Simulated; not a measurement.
## λ, α²F and ρ(T) of NbZnSn in the AlB2 type

How good a conductor is NbZnSn in the AlB2 type when only phonons scatter, and how much computing does the answer need?

Calculated with an electronic-structure code; DFT PBE, scalar-relativistic, plane waves, PAW; PAW set soft_1.

The structure was built from a prototype and need not be the compound's stable phase.

### 1. The structure

Symmetry: P-6m2, No. 187, hexagonal system. The conventional cell has a = 4.043 Å, b = 4.043 Å, c = 4.245 Å, α = 90.00°, β = 90.00°, γ = 120.00°. Nearest to Nb lie 6 Zn at 3.15 Å and 6 Sn at 3.15 Å. Nearest to Sn lie 3 Zn at 2.33 Å and 6 Nb at 3.15 Å. Zn has 3 Sn at 2.33 Å and 6 Nb at 3.15 Å nearest. Farther neighbours are not listed.

### 2. Relaxation

The structure is brought to rest under this functional.

input.yaml reads:

```yaml
crystal:
  lattice:
    - [4.04301, 0.0, 0.0]
    - [-2.02151, 3.50135, 0.0]
    - [0.0, 0.0, 4.24516]
  atoms:
    - { symbol: Nb, position: [0.0, 0.0, 0.0] }
    - { symbol: Sn, position: [0.33333333, 0.66666667, 0.5] }
    - { symbol: Zn, position: [0.66666667, 0.33333333, 0.5] }
kpoints:
  mp_grid: { grid: [9, 9, 8] }
hamiltonian:
  xc: pbe
  pseudopotentials: { kind: paw, paw: { folder: soft_1 } }
scf:
  occupations: { method: gaussian, width: 0.1 }
output:
  forces: true
  stress: true
  eigenvalues: true
relax:
  adjacent_minimum: "off"
  f_tol: 0.005
  max_steps: 80
  cell: { stress_tol: 0.05 }
```

Launch:

```
dft run input.yaml --threads 4 --pin off --max-ram 12288MiB --backend cpu --events-out ev --progress --plain --runs-dir out
```

Numbers of over 12 decimals in the logs are rounded to 6 here.

Output:

```text
Engine: dft, x86_64-unknown-linux-gnu
Pseudopotentials: kind: paw
Pseudopotential: Nb, paw, valence charge 13, recommended cutoff 420 eV (normal), soft_1/Nb.paw
Pseudopotential: Sn, paw, valence charge 14, recommended cutoff 420 eV (normal), soft_1/Sn.paw
Pseudopotential: Zn, paw, valence charge 12, recommended cutoff 420 eV (normal), soft_1/Zn.paw
Functional definition: PBE
  parameter kappa = 0.804
  parameter beta = 0.066725
  exchange = pbe_x(kappa = kappa, mu = beta*pi^2/3)
  correlation = pbe_c(beta = beta)
Crystal: 3 atoms, lattice volume = 60.094 Å³
Basis set: ecut = 420 eV, 1191 PW (Γ), exchange–correlation on 60×60×60 points (8 copies of the dense FFT grid, shifted against one another)
Bands: 24, of which v1, the nominal top of the filled ones, is band 20 counted from 1 (19 counted from 0)
Symmetry: 12 space group operations
Space group: P-6m2 (ITA 187), of the structure as read, at distance tolerance 3.9e-5 Å
k-points: 60 of 648 (time reversal used)
Non-local potential: Nb, projectors of the file, l = 0: 3, l = 1: 2, l = 2: 2, l = 3: 1
Non-local potential: Sn, projectors of the file, l = 0: 2, l = 1: 2, l = 2: 2, l = 3: 1
Non-local potential: Zn, projectors of the file, l = 0: 2, l = 1: 2, l = 2: 3, l = 3: 1
PAW form: soft (Blöchl's): semilocal exchange-correlation on the pseudo side does not see the compensation charge
PAW one-centre angular grid: Nb, 590 points (default); XC on 64 Gauss nodes
PAW one-centre angular grid: Sn, 590 points (default); XC on 64 Gauss nodes
PAW one-centre angular grid: Zn, 590 points (default); XC on 64 Gauss nodes
Initial density: superposition of atomic densities (chi_scale 0.1, normalization cell, long waves kept (reshape's long-wave potential 0.00 eV rms))
Initial wavefunctions: pseudopotential atomic-orbital guess
Functional: x = pbe(κ = 0.804, μ = 0.219515), c = pbe(β = 0.066725)
SCF iter   1: F=—  HF=-13894.142621 eV  |F-HF|=—  |Δ(HF+E_count)|=         —  Δρ=5.26e-2  dr2=2.20e0  ethr=3.10e-3  ⟨swp⟩=5.6  Hψ=7057  notcnv=0
preconditioner: auto → Kerker (q_TF=auto, 2.539 Å⁻¹)  [metal: Δε(μ)=0.019 eV  Ē_g=12.636 eV  σ=0.100 eV  W_gap=0.10  n_scr=20 (ndim 8)  ℏωp=26.7 eV  f_vac=0.000  D(μ)=2.53/eV (n_scr^D=20)]
SCF iter   2: F=—  HF=-13893.634853 eV  |F-HF|=—  |Δ(HF+E_count)|=   5.08e-1  Δρ=2.49e-2  dr2=4.17e-1  ethr=3.10e-3  ⟨swp⟩=2.0  Hψ=2764  notcnv=0  defer=9
SCF iter   3: F=—  HF=-13893.565257 eV  |F-HF|=—  |Δ(HF+E_count)|=   6.96e-2  Δρ=1.55e-2  dr2=1.22e-1  ethr=1.07e-3  ⟨swp⟩=2.2  Hψ=2336  notcnv=0  defer=9
SCF iter   4: F=—  HF=-13893.533080 eV  |F-HF|=—  |Δ(HF+E_count)|=   3.22e-2  Δρ=6.39e-3  dr2=1.95e-2  ethr=3.13e-4  ⟨swp⟩=2.1  Hψ=2761  notcnv=0  defer=5
SCF iter   5: F=—  HF=-13893.532013 eV  |F-HF|=—  |Δ(HF+E_count)|=   1.07e-3  Δρ=1.93e-3  dr2=1.81e-3  ethr=5.00e-5  ⟨swp⟩=2.2  Hψ=2058  notcnv=0  defer=5
SCF iter   6: F=—  HF=-13893.531705 eV  |F-HF|=—  |Δ(HF+E_count)|=   3.08e-4  Δρ=3.69e-4  dr2=1.05e-4  ethr=4.65e-6  ⟨swp⟩=2.3  Hψ=2258  notcnv=0  defer=5
SCF iter   7: F=—  HF=-13893.531700 eV  |F-HF|=—  |Δ(HF+E_count)|=   4.88e-6  Δρ=2.47e-4  dr2=3.24e-5  ethr=2.70e-7  ⟨swp⟩=2.0  Hψ=2365  notcnv=0  defer=5
SCF iter   8: F=—  HF=-13893.531703 eV  |F-HF|=—  |Δ(HF+E_count)|=   2.58e-6  Δρ=5.28e-5  dr2=2.89e-6  ethr=8.31e-8  ⟨swp⟩=2.4  Hψ=1942  notcnv=0  defer=5
SCF iter   9: F=—  HF=-13893.531702 eV  |F-HF|=—  |Δ(HF+E_count)|=   6.25e-7  Δρ=2.53e-5  dr2=3.92e-7  ethr=7.42e-9  ⟨swp⟩=2.0  Hψ=2374  notcnv=0  defer=5
SCF iter  10: F=-13893.531702 eV  HF=-13893.531702 eV  |F-HF|=5.48e-9  |Δ(HF+E_count)|=   2.33e-8  Δρ=4.71e-6  dr2=1.70e-8  ethr=2.56e-10  ⟨swp⟩=6.3  Hψ=6671  notcnv=0
SCF 1 converged in 10 iterations: F = -13893.531702 eV  dr2 = 1.70e-8
  greatest PAW one-centre occupation: 0.998 electrons in one spin orbital (limit 2), on the Nb atom at site 0 (counted from 0), in its partial waves of l = 0
relax step   1: F+E_penalty+E_count = -13893.53170235 eV  Δ(F+E_penalty+E_count) = +0.000e0 eV  max|allowed force component| = 1.712e-16 eV/Å  Δτ_max = 0.0000 Å  P = +3.117 GPa  Ω = 60.094 Å³  (10 SCF iters, dr2 threshold 1.00e-7 eV, accepted)
Crystal: 3 atoms, lattice volume = 59.864 Å³
Basis set: ecut = 420 eV, 1177 PW (Γ), exchange–correlation on 60×60×60 points (8 copies of the dense FFT grid, shifted against one another)
Initial density: handed on by an earlier stage of this run
Initial wavefunctions: those handed on with the density
iter 1 solved again at ethr=4.43e-5 eV; its pass at ethr=3.10e-3 eV (dr2=1.73e-2 eV) is discarded
SCF iter   1: F=—  HF=-13894.058437 eV  |F-HF|=—  |Δ(HF+E_count)|=         —  Δρ=4.37e-3  dr2=1.76e-2  ethr=4.43e-5  ⟨swp⟩=1.1  Hψ=9175  notcnv=0
preconditioner: auto → Kerker (q_TF=auto, 2.540 Å⁻¹)  [metal: Δε(μ)=0.018 eV  Ē_g=12.772 eV  σ=0.100 eV  W_gap=0.10  n_scr=20 (ndim 8)  ℏωp=26.7 eV  f_vac=0.000  D(μ)=2.06/eV (n_scr^D=20)]
SCF iter   2: F=—  HF=-13894.055833 eV  |F-HF|=—  |Δ(HF+E_count)|=   2.60e-3  Δρ=2.18e-3  dr2=4.34e-3  ethr=4.43e-5  ⟨swp⟩=1.9  Hψ=1530  notcnv=0
SCF iter   3: F=—  HF=-13894.055161 eV  |F-HF|=—  |Δ(HF+E_count)|=   6.71e-4  Δρ=1.22e-3  dr2=7.59e-4  ethr=1.11e-5  ⟨swp⟩=2.0  Hψ=1993  notcnv=0
SCF iter   4: F=—  HF=-13894.054978 eV  |F-HF|=—  |Δ(HF+E_count)|=   1.83e-4  Δρ=7.50e-4  dr2=3.15e-4  ethr=1.95e-6  ⟨swp⟩=2.0  Hψ=1948  notcnv=0
SCF iter   5: F=—  HF=-13894.054867 eV  |F-HF|=—  |Δ(HF+E_count)|=   1.11e-4  Δρ=1.70e-4  dr2=1.70e-5  ethr=8.07e-7  ⟨swp⟩=2.0  Hψ=2035  notcnv=0
SCF iter   6: F=—  HF=-13894.054868 eV  |F-HF|=—  |Δ(HF+E_count)|=   1.54e-6  Δρ=8.86e-5  dr2=3.64e-6  ethr=4.35e-8  ⟨swp⟩=2.0  Hψ=2060  notcnv=0
SCF iter   7: F=-13894.054868 eV  HF=-13894.054868 eV  |F-HF|=5.28e-8  |Δ(HF+E_count)|=   8.17e-7  Δρ=1.64e-5  dr2=1.38e-7  ethr=7.69e-10  ⟨swp⟩=4.4  Hψ=7078  notcnv=0
SCF 2 converged in 7 iterations: F = -13894.054868 eV  dr2 = 1.38e-7
relax step   2: F+E_penalty+E_count = -13894.05486757 eV  Δ(F+E_penalty+E_count) = -5.232e-1 eV  max|allowed force component| = 1.912e-16 eV/Å  Δτ_max = 0.0000 Å  P = +0.047 GPa  Ω = 59.864 Å³  energy of the carried Pulay correction = +2.984e-5 eV  (7 SCF iters, dr2 threshold 3.00e-7 eV, accepted)
Crystal: 3 atoms, lattice volume = 58.438 Å³
Basis set: ecut = 420 eV, 1147 PW (Γ), exchange–correlation on 60×60×60 points (8 copies of the dense FFT grid, shifted against one another)
iter 1 solved again at ethr=4.97e-5 eV; its pass at ethr=3.10e-3 eV (dr2=1.94e-2 eV) is discarded
SCF iter   1: F=—  HF=-13894.402781 eV  |F-HF|=—  |Δ(HF+E_count)|=         —  Δρ=4.04e-3  dr2=1.95e-2  ethr=4.97e-5  ⟨swp⟩=1.1  Hψ=9503  notcnv=0
[...]
relax step   5: F+E_penalty+E_count = -13894.77652482 eV  Δ(F+E_penalty+E_count) = -1.373e-1 eV  max|allowed force component| = 6.785e-17 eV/Å  Δτ_max = 0.0000 Å  P = +1.363 GPa  Ω = 55.592 Å³  energy of the carried Pulay correction = +1.022e-3 eV  (8 SCF iters, dr2 threshold 3.00e-7 eV, accepted)
relax step   6: F+E_penalty+E_count = -13894.88112822 eV  Δ(F+E_penalty+E_count) = -1.046e-1 eV  max|allowed force component| = 6.785e-17 eV/Å  Δτ_max = 0.0000 Å  P = +1.051 GPa  Ω = 55.160 Å³  energy of the carried Pulay correction = +1.114e-3 eV  (7 SCF iters, dr2 threshold 3.00e-7 eV, accepted)
relax step   7: F+E_penalty+E_count = -13895.10557033 eV  Δ(F+E_penalty+E_count) = -2.244e-1 eV  max|allowed force component| = 7.710e-17 eV/Å  Δτ_max = 0.0000 Å  P = +2.646 GPa  Ω = 53.962 Å³  energy of the carried Pulay correction = +1.404e-3 eV  (6 SCF iters, dr2 threshold 3.00e-7 eV, accepted)
relax step   8: F+E_penalty+E_count = -13895.18196625 eV  Δ(F+E_penalty+E_count) = -7.640e-2 eV  max|allowed force component| = 4.318e-17 eV/Å  Δτ_max = 0.0000 Å  P = +3.408 GPa  Ω = 53.707 Å³  energy of the carried Pulay correction = +1.445e-3 eV  (6 SCF iters, dr2 threshold 3.00e-7 eV, accepted)
relax step   9: F+E_penalty+E_count = -13895.19031730 eV  Δ(F+E_penalty+E_count) = -8.351e-3 eV  max|allowed force component| = 2.005e-17 eV/Å  Δτ_max = 0.0000 Å  P = -3.274 GPa  Ω = 56.590 Å³  energy of the carried Pulay correction = +7.035e-4 eV  (6 SCF iters, dr2 threshold 3.00e-7 eV, accepted)
relax step  10: F+E_penalty+E_count = -13895.20787632 eV  Δ(F+E_penalty+E_count) = -1.756e-2 eV  max|allowed force component| = 1.503e-17 eV/Å  Δτ_max = 0.0000 Å  P = +0.265 GPa  Ω = 54.885 Å³  energy of the carried Pulay correction = +1.141e-3 eV  (6 SCF iters, dr2 threshold 3.00e-7 eV, accepted)
relax step  11: F+E_penalty+E_count = -13895.20802447 eV  Δ(F+E_penalty+E_count) = -1.481e-4 eV  max|allowed force component| = 3.547e-17 eV/Å  Δτ_max = 0.0000 Å  P = +0.020 GPa  Ω = 55.002 Å³  energy of the carried Pulay correction = +1.110e-3 eV  (6 SCF iters, dr2 threshold 3.00e-7 eV, accepted)
relax step  12: F+E_penalty+E_count = -13895.22025794 eV  Δ(F+E_penalty+E_count) = -1.223e-2 eV  max|allowed force component| = 1.542e-17 eV/Å  Δτ_max = 0.0000 Å  P = +0.457 GPa  Ω = 55.002 Å³  stress off target by 7.17e-1 GPa  SCF on the basis re-selected at this cell (its energy is not comparable with the rows above)  (7 SCF iters)
relax step  13: F+E_penalty+E_count = -13895.22112287 eV  Δ(F+E_penalty+E_count) = -8.649e-4 eV  max|allowed force component| = 4.009e-17 eV/Å  Δτ_max = 0.0000 Å  P = +0.066 GPa  Ω = 55.228 Å³  energy of the carried Pulay correction = -7.353e-5 eV  (6 SCF iters, dr2 threshold 3.00e-7 eV, accepted)
relax step  14: F+E_penalty+E_count = -13895.22112402 eV  Δ(F+E_penalty+E_count) = -1.155e-6 eV  max|allowed force component| = 1.542e-17 eV/Å  Δτ_max = 0.0000 Å  P = +0.001 GPa  Ω = 55.264 Å³  energy of the carried Pulay correction = -8.500e-5 eV  (6 SCF iters, dr2 threshold 2.02e-8 eV, accepted)
iter 1 solved again at ethr=5.69e-7 eV; its pass at ethr=3.10e-3 eV (dr2=2.22e-4 eV) is discarded
SCF iter   1: F=—  HF=-13895.221171 eV  |F-HF|=—  |Δ(HF+E_count)|=         —  Δρ=1.33e-4  dr2=2.29e-7  ethr=5.69e-7  ⟨swp⟩=3.0  Hψ=10445  notcnv=0
eigensolver tolerance schedule: the retry pair's looser diagonalisation over-reported the residual by 969.25 of it (diagonalisation noise at 0.22 of the residual, at the tolerance the schedule requests for it); recorded, not acted on — ethr = c·dr2/N_el stays at c = 1.0e-1
preconditioner: auto → none  [metal: Δε(μ)=0.002 eV  Ē_g=12.955 eV  σ=0.100 eV  W_gap=0.01  n_scr=8 (ndim 8)  ℏωp=27.8 eV  f_vac=0.000  D(μ)=2.73/eV (n_scr^D=26)]
SCF iter   2: F=—  HF=-13895.221202 eV  |F-HF|=—  |Δ(HF+E_count)|=   3.04e-5  Δρ=6.78e-5  dr2=9.52e-8  ethr=5.86e-10  ⟨swp⟩=2.2  Hψ=2202  notcnv=0
SCF iter   3: F=—  HF=-13895.221209 eV  |F-HF|=—  |Δ(HF+E_count)|=   7.38e-6  Δρ=1.56e-5  dr2=7.48e-8  ethr=2.44e-10  ⟨swp⟩=2.0  Hψ=2040  notcnv=0
SCF iter   4: F=—  HF=-13895.221209 eV  |F-HF|=—  |Δ(HF+E_count)|=   3.75e-8  Δρ=1.21e-6  dr2=3.48e-10  ethr=1.92e-10  ⟨swp⟩=2.0  Hψ=1912  notcnv=0
SCF iter   5: F=—  HF=-13895.221209 eV  |F-HF|=—  |Δ(HF+E_count)|=   1.64e-9  Δρ=3.66e-7  dr2=6.49e-11  ethr=1.00e-12  ⟨swp⟩=2.3  Hψ=2397  notcnv=0
SCF iter   6: F=-13895.221209 eV  HF=-13895.221209 eV  |F-HF|=1.64e-11  |Δ(HF+E_count)|=  1.15e-10  Δρ=1.03e-7  dr2=1.77e-12  ethr=1.00e-12  ⟨swp⟩=6.4  Hψ=6669  notcnv=0
SCF 15 converged in 6 iterations: F = -13895.221209 eV  dr2 = 1.77e-12
relax step  15: F+E_penalty+E_count = -13895.22120928 eV  Δ(F+E_penalty+E_count) = -8.525e-5 eV  max|allowed force component| = 8.866e-18 eV/Å  Δτ_max = 0.0000 Å  P = +0.001 GPa  Ω = 55.264 Å³  stress off target by 1.33e-3 GPa  SCF on the basis re-selected at this cell (its energy is not comparable with the rows above)  (6 SCF iters)
basis re-selected at this cell: Δ(F+E_penalty+E_count) = -8.525e-5 eV, ΔP = -0.000 GPa vs the last step (what re-selecting the basis moved, of the pressure what is left beyond the Pulay correction that the steps carried, after the strain that the cell walked since its last selection, with what the two solves' SCF thresholds leave and, on support functions, any second-order correction that the steps lacked; it is no m [...]
SCF converged after 6 iterations
Free energy (F): -13895.221209 eV
Harris-Foulkes:  -13895.221209 eV  (|F-HF|=1.64e-11)
Internal energy: -13895.207572 eV  (E = F + TS)
E sigma→0 (E₀):  -13895.214391 eV
Entropy (-TS):   -0.013637 eV (-4.546 meV/atom)
Fermi energy:    14.745696 eV
--- Per-component energies (eV) ---
  E_band       = -53.075079
  E_kinetic    = 688.254225
  E_local      = -3253.748710  (includes V_loc(G=0)·N_el)
  E_nonlocal   = 1058.194574
  E_hartree    = 1323.287092
  E_xc         = -369.830087
  E_vxc        = -331.972512  (∫ρ·V_xc dr)
  E_paw        = -9349.128110  (= ΣΔE_a)
  E_vpaw       = -860.376914  (= ΣTr[D̂ρ^β])
  E_aug_tail   = 0.000081  (compensation charges beyond the density's cutoff)
  E_ewald      = -3992.236638
  E_smearing   = -0.013637  (= −TS)
  E_closure    = -0.000000  (closes the sum)
  Σ components = -13895.221209   (vs F -13895.221209, Δ=0.00e0)
--- Forces (eV/Å), atoms counted from 1 ---
  atom   1  Nb     0.00000000    -0.00000000     0.00000000
  atom   2  Sn     0.00000000    -0.00000000     0.00000000
  atom   3  Zn     0.00000000    -0.00000000     0.00000000
  max |Σ_I F_I| component: 5.67e-17 eV/Å
--- Stress (GPa, compression-positive) ---
        0.000619      -0.000000      -0.000000
       -0.000000       0.000619      -0.000000
       -0.000000      -0.000000       0.001334
  P = ⅓ Tr σ = 0.0009 GPa (0.009 kbar)
--- Band table (eV; the first three rows and the last of 60) ---
  k-point 0: bands = [... 16 lower, 11.1408, 12.3421, 13.0815, 16.1859, 16.1859, 16.9605, 16.9605, 19.2340]
  k-point 1: bands = [... 16 lower, 11.4396, 12.7810, 13.3447, 15.1253, 15.1253, 18.0403, 18.0403, 18.8705]
  k-point 2: bands = [... 16 lower, 12.2735, 13.3443, 13.9110, 13.9541, 13.9541, 16.7759, 18.3856, 18.3856]
  k-point 59: bands = [... 16 lower, 10.7579, 13.0238, 13.0907, 15.2752, 15.6023, 16.3480, 16.4153, 16.7260]
--- Relaxed structure (13 steps of the walk, 13 accepted, 2 SCFs on fresh bases) ---
  F+E_penalty+E_count = -13895.22120928 eV   max|allowed force component| = 8.866e-18 eV/Å   (the final SCF, on the basis selected at the relaxed cell)
  cell:  # Å, volume = 55.2639 Å³
    - [4.684466, 3.344757163003557e-6, 0]
    - [-2.342236, 4.056865, -1.0128444287076758e-17]
    - [0, -1.2280088581978949e-17, 2.907977]
  atoms:
    - { symbol: Nb, position: [0, 0, 0] }
    - { symbol: Sn, position: [0.333333, 0.666667, 0.5] }
    - { symbol: Zn, position: [0.666667, 0.333333, 0.5] }
```

The job ended after 42 s (4 threads of INTEL XEON PLATINUM 8581C at 2.10GHz (Emerald Rapids), shared host; peak memory 0.53 GiB; 2.6 min of CPU time).

Step by step:

```csv
step,energy less that of the first step (eV),largest force component (eV/Å),pressure (GPa),volume (Å³)
1,0.0000,0.0000,3.12,60.09
2,-0.5232,0.0000,0.05,59.86
3,-0.8663,0.0000,-0.08,58.44
4,-1.1075,0.0000,0.47,56.93
5,-1.2448,0.0000,1.36,55.59
6,-1.3494,0.0000,1.05,55.16
7,-1.5739,0.0000,2.65,53.96
8,-1.6503,0.0000,3.41,53.71
9,-1.6586,0.0000,-3.27,56.59
10,-1.6762,0.0000,0.27,54.89
11,-1.6763,0.0000,0.02,55.00
12*,-1.6886,0.0000,0.46,55.00
13,-1.6894,0.0000,0.07,55.23
14,-1.6894,0.0000,0.00,55.26
15*,-1.6895,0.0000,0.00,55.26
```

Relaxation steps marked * repeat the geometry before them on a plane-wave basis chosen anew for their cell, so energy and pressure can jump there.

Forces are held to the 12 operations that the run works with; a distortion that breaks them can't arise in this run.

```csv
cell as run,before,after,change
a (Å),4.043,4.684,+15.9 %
b (Å),4.043,4.684,+15.9 %
c (Å),4.245,2.908,-31.5 %
volume (Å³/atom),20.03,18.42,-8.0 %
```

Final coordinates:

```cif
data_structure
_symmetry_space_group_name_H-M 'P 1'
_symmetry_Int_Tables_number 1
_cell_length_a 4.6845
_cell_length_b 4.6845
_cell_length_c 2.9080
_cell_angle_alpha 90.000
_cell_angle_beta 90.000
_cell_angle_gamma 120.000
_cell_volume 55.26
loop_
_atom_site_label
_atom_site_type_symbol
_atom_site_fract_x
_atom_site_fract_y
_atom_site_fract_z
_atom_site_occupancy
Nb1 Nb 0.00000 0.00000 0.00000 1
Sn2 Sn 0.33333 0.66667 0.50000 1
Zn3 Zn 0.66667 0.33333 0.50000 1
```

This step gave:

| Item | Value |
| --- | --- |
| pressure | 8.57e-4 GPa |
| volume per atom | 18.42 Å³/atom |
| metallic on mesh | yes |
| gap on the k-mesh | 0 eV |

The largest force is now zero by symmetry and the largest stress component 0.0013 GPa.

### 3. Relaxation

The relaxation is repeated from the new cell as a check.

input.yaml, the sections that differ from step 2:

```yaml
crystal:
  lattice:
    - [4.6844657736, 3.3448e-06, 0.0]
    - [-2.3422357835, 4.0568646907, 0.0]
    - [0.0, 0.0, 2.9079767328]
  atoms:
    - { symbol: Nb, position: [0.0, 0.0, 0.0] }
    - { symbol: Sn, position: [0.3333333333, 0.6666666667, 0.5] }
    - { symbol: Zn, position: [0.6666666667, 0.3333333333, 0.5] }
kpoints:
  mp_grid: { grid: [9, 9, 10] }
# hamiltonian, scf, output, relax: as in step 2
```

Output:

```text
[the first part of the log is left out]
  E_vxc        = -332.003036  (∫ρ·V_xc dr)
  E_paw        = -9349.096080  (= ΣΔE_a)
  E_vpaw       = -860.324743  (= ΣTr[D̂ρ^β])
  E_aug_tail   = 0.000081  (compensation charges beyond the density's cutoff)
  E_ewald      = -3992.166498
  E_smearing   = -0.008294  (= −TS)
  E_closure    = 0.000000  (closes the sum)
  Σ components = -13895.241100   (vs F -13895.241100, Δ=0.00e0)
[...]
--- Stress (GPa, compression-positive) ---
        0.002408       0.000000       0.000000
        0.000000       0.002408      -0.000000
        0.000000      -0.000000      -0.001113
  P = ⅓ Tr σ = 0.0012 GPa (0.012 kbar)
--- Band table (eV; the first three rows and the last of 72) ---
[...]
--- Relaxed structure (4 steps of the walk, 4 accepted, 1 SCFs on fresh bases) ---
[...]
cell:  # Å, volume = 55.2718 Å³
    - [4.688336, 3.347574181909403e-6, 0]
    - [-2.344171, 4.060217, 0]
    - [0, 0, 2.903591]
  atoms:
    - { symbol: Nb, position: [0, 0, 0] }
    - { symbol: Sn, position: [0.333333, 0.666667, 0.5] }
    - { symbol: Zn, position: [0.666667, 0.333333, 0.5] }
```

Wall time 13 s (4 threads); peak memory 0.53 GiB.

Step by step:

```csv
step,energy less that of the first step (eV),largest force component (eV/Å),pressure (GPa),volume (Å³)
1,0.0000,0.0000,-0.01,55.26
2,-0.0001,0.0000,0.13,55.22
3,-0.0001,0.0000,-0.06,55.31
4,-0.0001,0.0000,0.00,55.27
5,-0.0001,0.0000,0.00,55.27
```

The log counts 1 steps on a newly chosen plane-wave basis, not all of them marked here; energy and pressure can jump at such steps.

```csv
"conventional cell, symmetrised",before,after,change
a (Å),4.684,4.688,+0.1 %
b (Å),4.684,4.688,+0.1 %
c (Å),2.908,2.904,-0.2 %
volume (Å³/atom),18.42,18.42,+0.0 %
```

The relaxed structure:

```xyz
3
Lattice="4.6883 0.0000 0.0000 -2.3442 4.0602 0.0000 0.0000 0.0000 2.9036" Properties=species:S:1:pos:R:3 pbc="T T T"
Nb    0.0000    0.0000    0.0000
Sn    0.0000    2.7068    1.4518
Zn    2.3442    1.3534    1.4518
```

This step gave:

```
pressure : 0.001235 GPa
```

The largest force is now zero by symmetry and the largest stress component 0.0024 GPa.

(Continued in part 2 of 5.)

[Logs are printed without paths, hosts, clocks, repeated set-up lines and the standing remarks that a program may print on its own settings, such as how far it seeks lower states.]

[Hosts, paths, dates, database ids (printed as entryN), source tags and the programs' standing remarks are cut or masked in the printed files.]
